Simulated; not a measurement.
# Lattice dynamics of CaTiO3 (model cell, started as cubic perovskite with Ti in the octahedra), part 3 of 3

Task: relax CaTiO3 (model cell, started as cubic perovskite with Ti in the octahedra), then find its harmonic phonons.

DFT LDA, scalar-relativistic, plane waves, PAW; PAW set soft_1.

So far. Step 3 (Relaxing to small forces for the phonons): The forces vanish by symmetry and the pressure is -0.003 GPa, within the tolerances set. The cell now holds 11.01 Å³/atom. Step 4 (Modes at Γ): Before it was imposed, the acoustic sum rule was missed by 1.3e-4 eV/Å² and the charge sum rule by 0.0015 e. Small misses are needed for a sound result but don't prove that mesh and cutoff are converged. The relaxed cell has a = 3.804 Å (conventional setting).

**5. The dispersion (continued)**

Frequencies (cm⁻¹) solved at each irreducible wavevector; negative means imaginary. Frequencies by wavevector, by row:

| q in reciprocal lattice units | star | mode 1 | mode 2 | mode 3 | mode 4 | mode 13 | mode 14 | mode 15 |
| --- | --- | --- | --- | --- | --- | --- | --- | --- |
| 0 0 0 | 1 | -146.8 | -146.8 | -146.8 | 0 | 614.8 | 614.8 | 614.8 |
| 0 0 0.25 | 6 | -100.5 | -100.5 | 71 | 71 | 606.1 | 606.1 | 854.6 |
| 0 0 -0.5 | 3 | 39.1 | 39.1 | 73.2 | 73.2 | 595.9 | 595.9 | 838.6 |
| 0 0.25 0.25 | 12 | -108.2 | -48.6 | 23.1 | 102 | 597.1 | 622 | 875.3 |
| 0 0.25 -0.5 | 12 | -117.2 | 45.9 | 60.5 | 60.6 | 586.8 | 614.8 | 870.4 |
| 0 -0.5 -0.5 | 3 | -209.3 | -28.1 | -28.1 | 76.7 | 576.1 | 607 | 882.6 |
| 0.25 0.25 0.25 | 8 | -96.1 | -94.8 | -94.8 | 72.6 | 610.3 | 610.3 | 894.8 |
| 0.25 0.25 -0.5 | 12 | -137.8 | -101.7 | -81.9 | 67.7 | 597.5 | 604.7 | 895.4 |
| 0.25 -0.5 -0.5 | 6 | -215.2 | -124.4 | -124.4 | 86.7 | 587.6 | 593.1 | 905.8 |
| -0.5 -0.5 -0.5 | 1 | -221.2 | -221.2 | -221.2 | 95.3 | 577.7 | 577.7 | 918.3 |

Interpolated from a 4×4×4 q mesh, with the LO-TO term (at Γ the limit along the path; where Γ stands inside the path, tables give the limit on arrival). Phonon branches along the path, in cm⁻¹:

| point | branch 1 | branch 2 | branch 3 | branch 4 | branch 12 | branch 13 | branch 14 | branch 15 |
| --- | --- | --- | --- | --- | --- | --- | --- | --- |
| Γ | -147 | -147 | 0 | 0 | 430 | 615 | 615 | 859 |
| halfway | -100 | -100 | 71 | 71 | 478 | 606 | 606 | 855 |
| X | 39 | 39 | 73 | 73 | 539 | 596 | 596 | 839 |
| halfway | -117 | 46 | 60 | 61 | 526 | 587 | 615 | 870 |
| M | -209 | -28 | -28 | 77 | 506 | 576 | 607 | 883 |
| halfway | -108 | -49 | 23 | 102 | 475 | 597 | 622 | 875 |
| Γ | -147 | -147 | 0 | 0 | 430 | 615 | 615 | 859 |
| halfway | -96 | -95 | -95 | 73 | 471 | 610 | 610 | 895 |
| R | -221 | -221 | -221 | 95 | 458 | 578 | 578 | 918 |
| halfway | -138 | -102 | -82 | 68 | 511 | 598 | 605 | 895 |
| X | 39 | 39 | 73 | 73 | 539 | 596 | 596 | 839 |
| jump to R | -221 | -221 | -221 | 95 | 458 | 578 | 578 | 918 |
| halfway | -215 | -124 | -124 | 87 | 488 | 588 | 593 | 906 |
| M | -209 | -28 | -28 | 77 | 506 | 576 | 607 | 883 |

The phonon density of states has structure finer than the step of the table below, so its rows give means over 25 cm⁻¹, whole bins alone (the curve runs from -225 to 925 cm⁻¹). Peaks (cm⁻¹: height): -95.0: 0.0159, 85.0: 0.0566, 155.0: 0.0273, 215.0: 0.0238, 495.0: 0.0201, 615.0: 0.0588, 885.0: 0.0230.

Tetrahedra on a 16×16×16 mesh, mean over bins of 10 cm-1. Interpolated from a 4×4×4 q mesh. Phonon density of states against wavenumber; means over each step:

wavenumber (cm⁻¹), phonon density of states (1/cm⁻¹/cell) and a bar:
```
     -200     0.0066 ####
     -175     0.0074 ####
     -150     0.0075 ####
     -125     0.0105 ######
     -100     0.0146 ########
      -75     0.0132 ########
      -50     0.0129 ########
      -25     0.0104 ######
        0     0.0067 ####
       25     0.0077 ####
       50     0.0136 ########
       75     0.0429 #########################
      100     0.0300 #################
      125     0.0214 ############
      150     0.0246 ##############
      175     0.0183 ###########
      200     0.0200 ############
      225     0.0200 ############
      250     0.0157 #########
      275     0.0186 ###########
      300     0.0199 ############
      325     0.0182 ###########
      350     0.0178 ##########
      375     0.0170 ##########
      400     0.0163 #########
      425     0.0141 ########
      450     0.0101 ######
      475     0.0153 #########
      500     0.0184 ###########
      525     0.0082 #####
      550     0.0005 
      575     0.0100 ######
      600     0.0516 ##############################
      625     0.0184 ###########
      650     0.0000 
      675     0.0000 
      700     0.0000 
      725     0.0000 
      750     0.0000 
      775     0.0000 
      800     0.0000 
      825     0.0002 
      850     0.0079 #####
      875     0.0173 ##########
      900     0.0127 #######
```

The partial phonon density of states has structure finer than the step of the table below, so its rows give means over 50 cm⁻¹, whole bins alone (the curve runs from -229 to 956 cm⁻¹). Peaks (cm⁻¹: height): Ca -35.1: 0.00976, 84.1: 0.0312; O -131.9: 0.0121, 277.7: 0.0134, 605.5: 0.0546, 881.0: 0.0172; Ti 158.6: 0.0105, 218.2: 0.0111, 277.7: 0.00859, 337.3: 0.00671, 411.8: 0.00624, 493.7: 0.0115.

Phonopy on the run's constants, 15x15x15 mesh, Gaussian sigma 8.5 cm-1. Interpolated from a 4×4×4 q mesh. The partial phonon density of states by wavenumber; means over each step; values in 1/cm⁻¹/cell:

| wavenumber (cm⁻¹) | Ca | O | Ti |
| --- | --- | --- | --- |
| -200 | 1.5e-5 | 0.00579 | 1.5e-5 |
| -150 | 5.7e-4 | 0.00799 | 8.7e-5 |
| -100 | 0.00484 | 0.00742 | 2.8e-4 |
| -50 | 0.00770 | 0.00528 | 3.0e-4 |
| 0 | 0.00380 | 0.00123 | 1.4e-4 |
| 50 | 0.0145 | 0.00485 | 0.00114 |
| 100 | 0.0180 | 0.0108 | 0.00310 |
| 150 | 0.00342 | 0.0113 | 0.00799 |
| 200 | 0.00183 | 0.0112 | 0.00725 |
| 250 | 0.00116 | 0.00990 | 0.00505 |
| 300 | 0.00105 | 0.0125 | 0.00553 |
| 350 | 8.9e-4 | 0.0114 | 0.00579 |
| 400 | 8.0e-4 | 0.0104 | 0.00500 |
| 450 | 5.7e-4 | 0.00562 | 0.00565 |
| 500 | 6.9e-4 | 0.00537 | 0.00980 |
| 550 | 3.9e-5 | 0.00162 | 0.00131 |
| 600 | 2.0e-5 | 0.0364 | 3.6e-4 |
| 650 | 1.9e-6 | 0.00215 | 1.5e-5 |
| 700 | 0 | 0 | 0 |
| 750 | 0 | 0 | 0 |
| 800 | 0 | 1.8e-5 | 3.6e-7 |
| 850 | 9.7e-5 | 0.00735 | 6.3e-4 |
| 900 | 5.2e-5 | 0.0111 | 5.7e-4 |

Symmetry leaves 10 wavevectors to solve. The lowest mode among them, the acoustic zeros apart, lies at q = (-0.5, -0.5, -0.5) and is imaginary, 221.2i cm⁻¹, so the energy falls along it.

**6. What came out**

```json
{
  "space group after relaxation (within 0.01 Å)": "Pm-3m",
  "volume per atom": "11.0 Å³",
  "gap on the k-mesh": "1.89 eV",
  "highest optical mode at the zone centre (no LO-TO term)": "615 cm⁻¹",
  "top of the zone-centre spectrum with the field": "859 cm⁻¹",
  "lowest optical zone-centre mode": "-147 cm⁻¹",
  "mean high-frequency dielectric constant": "6.28",
  "largest Born charge (third of the trace)": "7.28 e",
  "lowest mode on the q mesh (acoustic modes at Γ apart)": "-221 cm⁻¹",
  "highest frequency on the path or at a solved wavevector": "918 cm⁻¹",
  "imaginary modes on the 4×4×4 q mesh": "yes"
}
```

What this shows: Modes are clearly imaginary (beyond 10i cm⁻¹) at 9 of the 10 irreducible wavevectors, most at q = (-0.5, -0.5, -0.5) (221.2i cm⁻¹), so this structure is not a minimum of the energy. Without the field, the optical modes at Γ span -147 to 615 cm⁻¹ (negative means imaginary). The highest mode in this list at Γ, 614.8 cm⁻¹, is mostly motion of O (98 % of the kinetic energy). With the macroscopic field of the longitudinal modes the top of the zone-centre spectrum lies at 859 cm⁻¹, against 615 cm⁻¹ without it. Among the real modes, the strongest infrared line is at 615 cm⁻¹. The PAW files were made for PBE and serve the other functionals too. The starting cell was built on a prototype and not taken from a measurement, so the phase need not exist. These are harmonic frequencies at zero temperature: anharmonic shifts, linewidths and thermal expansion are left out.

Wall times in the study that this comes from, which may hold more runs than are used here (LDA, CaTiO3, 5 atoms, k-mesh 8×8×8, cutoff 420 eV), all on 4 threads of AMD EPYC 9R45 (Zen 5), shared host:

| run | q-mesh | runs | wall time |
| --- | --- | --- | --- |
| cell relaxation | – | 2 | 0.77 to 2.5 s each |
| DFPT phonons | – | 1 | 17 s |
| DFPT phonons | 4×4×4 | 1 | 2.9 min |

[Logs are printed without paths, hosts, clocks, repeated set-up lines and the standing remarks that a program may print on its own settings, such as how far it seeks lower states.]

[Hosts, paths, dates, database ids (printed as entryN), source tags and the programs' standing remarks are cut or masked in the printed files.]
